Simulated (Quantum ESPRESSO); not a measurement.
Computed results, one entry a study.

```json
{"subject": "The (110) face of zinc-blende SiC (14-atom slab): surface electronic structure", "lattice_ang": [[3.083, 0.0, 0.0], [0.0, 4.36, 0.0], [0.0, 0.0, 23.549]], "atoms": [["C", 0.5, 0.2394, 0.6959], ["Si", 0.0, 0.0445, 0.6857], ["Si", 0.5, 0.4953, 0.633], ["C", 0.0, 0.7398, 0.6314], ["Si", 0.0, 0.0, 0.5655], ["C", 0.5, 0.25, 0.5655], ["Si", 0.5, 0.5, 0.5], ["C", 0.0, 0.75, 0.5], ["Si", 0.0, 0.0, 0.4345], ["C", 0.5, 0.25, 0.4345], ["Si", 0.5, 0.4953, 0.367], ["C", 0.0, 0.7398, 0.3686], ["Si", 0.0, 0.0445, 0.3143], ["C", 0.5, 0.2394, 0.3041]], "method": "DFT, PBEsol, plane waves, ultrasoft GBRV pseudopotentials, scalar-relativistic", "program": "Quantum ESPRESSO 7.5", "settings_of_one_run": "cutoff 544.2 eV, 8×6×1 k-mesh, fd occupations, smearing width 0.02 eV, gbrv-pbesol-1.5, 40 bands, photon energies (21.2, 100, 1253.6, 1486.7, 9251.7) eV, gaussian fwhm 0.35 eV, lorentzian fwhm at zero 0.2 eV, lorentzian slope 0.03 eV per eV, sample temperature 300 K, light unpolarised, analyser angle 60 deg from the beam (unpolarised) or the polarisation (linear), emission gaussian fwhm 0.2 eV, DOS method Gaussian", "results": {"work_function": "5.45 eV", "states_held_at_the_top": "-2.26 eV at Y (47 % on each face)"}}
```

Wall times in the study that this comes from, which may hold more runs than are used here (PBEsol, SiC, 14 atoms, cutoff 544.2 eV), on shared hosts:

| program | run | k-mesh | hardware | wall time |
| --- | --- | --- | --- | --- |
| Quantum ESPRESSO's pw.x | relaxation of atoms | 8×6×1 | 4 MPI ranks of Arm Neoverse V1 | 11 min |
| Quantum ESPRESSO's pw.x | SCF | 8×6×1 | 4 MPI ranks of Arm Neoverse V1 | 99 s |
| Quantum ESPRESSO's pp.x and average.x | post-processing | 8×6×1 | 1 thread of Arm Neoverse V1 | 2 s |
| Quantum ESPRESSO's projwfc.x | projections | 8×6×1 | 4 MPI ranks of Arm Neoverse V1 | 1.9 s |
| Quantum ESPRESSO's pw.x | bands at fixed density | – | 4 MPI ranks of Arm Neoverse V1 | 94 s |

Each time is that of one step. Some steps read the files of earlier runs, which need not all be listed here.

[Logs are printed without paths, hosts, clocks, repeated set-up lines and the standing remarks that a program may print on its own settings, such as how far it seeks lower states.]

[Hosts, paths, dates, database ids (printed as entryN), source tags and the programs' standing remarks are cut or masked in the printed files.]

[Maps of the electrostatic potential energy from the unnamed code leave out the sawtooth potential of an applied field or a dipole correction, so their vacuum need not be flat; work functions include it.]
